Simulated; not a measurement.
System: CrW2 in the C11b ordering, space group I4/mmm.

```yaml
crystal:
  lattice:
    - [3.03675, 0.00000, 0.00000]
    - [0.00000, 3.03675, 0.00000]
    - [1.51838, 1.51838, 4.54349]
  atoms:
    - { symbol: Cr, position: [0.00000, 0.00000, 0.00000] }
    - { symbol: W, position: [0.66172, 0.66172, 0.67656] }
    - { symbol: W, position: [0.33828, 0.33828, 0.32344] }
```

Method: DFT LDA, scalar-relativistic, plane waves, PAW. Run with cutoff 420 eV, 6×6×6 k-mesh, Methfessel-Paxton occupations, smearing width 0.2 eV, 8×8×8 scattering mesh, electron occupations off, 2×2×2 q-mesh. This run has no spin polarisation, although Cr can carry a moment. The resistivity is not converged: the component that moves most changes by 164 % between the two finest meshes at 300 K. No spin–orbit coupling, which matters for W. The structure is a hand-built model.

The structure was built from a prototype and need not be the compound's stable phase.

What does the calculation give for the Eliashberg function α²F against phonon energy?

λ = 2∫α²F(ω)/ω dω weights soft modes most: the lower half of the spectrum holds 22 % of the area but 34 % of λ. The coupling constant from the curve is λ = 0.44; modes below 23.1 meV give half. The most distinct maxima of the Eliashberg function α²F (α²F) lie at 17.0, 23.1, 24.8, 34.4 and 35.9 meV, the highest at 24.8 meV.

The Eliashberg function α²F has structure finer than the step of the table below, so its rows give means over 2 meV, whole bins alone (the curve runs from 0.145 to 37.0 meV). Peaks (meV: height): α²F 15.0: 0.223, 17.0: 0.249, 23.1: 0.432, 24.8: 0.456, 34.4: 0.285, 35.9: 0.344; α²F tr 17.0: 0.246, 23.1: 0.385, 24.8: 0.414, 34.4: 0.263, 35.9: 0.331.

The Eliashberg function α²F by phonon energy; means over each step:

```
phonon energy (meV)      α²F   α²F tr
                  2   3.4e-5   6.0e-6
                  4   4.3e-4   2.1e-4
                  6  0.00218  0.00131
                  8  0.00575  0.00453
                 10   0.0162   0.0140
                 12   0.0556   0.0478
                 14    0.135    0.122
                 16    0.203    0.201
                 18    0.187    0.189
                 20    0.138    0.142
                 22    0.172    0.169
                 24    0.362    0.333
                 26    0.301    0.289
                 28    0.154    0.153
                 30    0.139    0.141
                 32    0.132    0.128
                 34    0.215    0.205
                 36    0.263    0.246
```

The run (DFPT phonons and electron-phonon coupling, LDA, CrW2, 3 atoms, k-mesh 6×6×6, cutoff 420 eV, q-mesh 2×2×2, dense mesh 8×8×8) took 73 s on 4 threads of Intel Xeon Platinum 8375C at 2.90GHz (Ice Lake), shared host.

[Logs are printed without paths, hosts, clocks, repeated set-up lines and the standing remarks that a program may print on its own settings, such as how far it seeks lower states.]

[Hosts, paths, dates, database ids (printed as entryN), source tags and the programs' standing remarks are cut or masked in the printed files.]
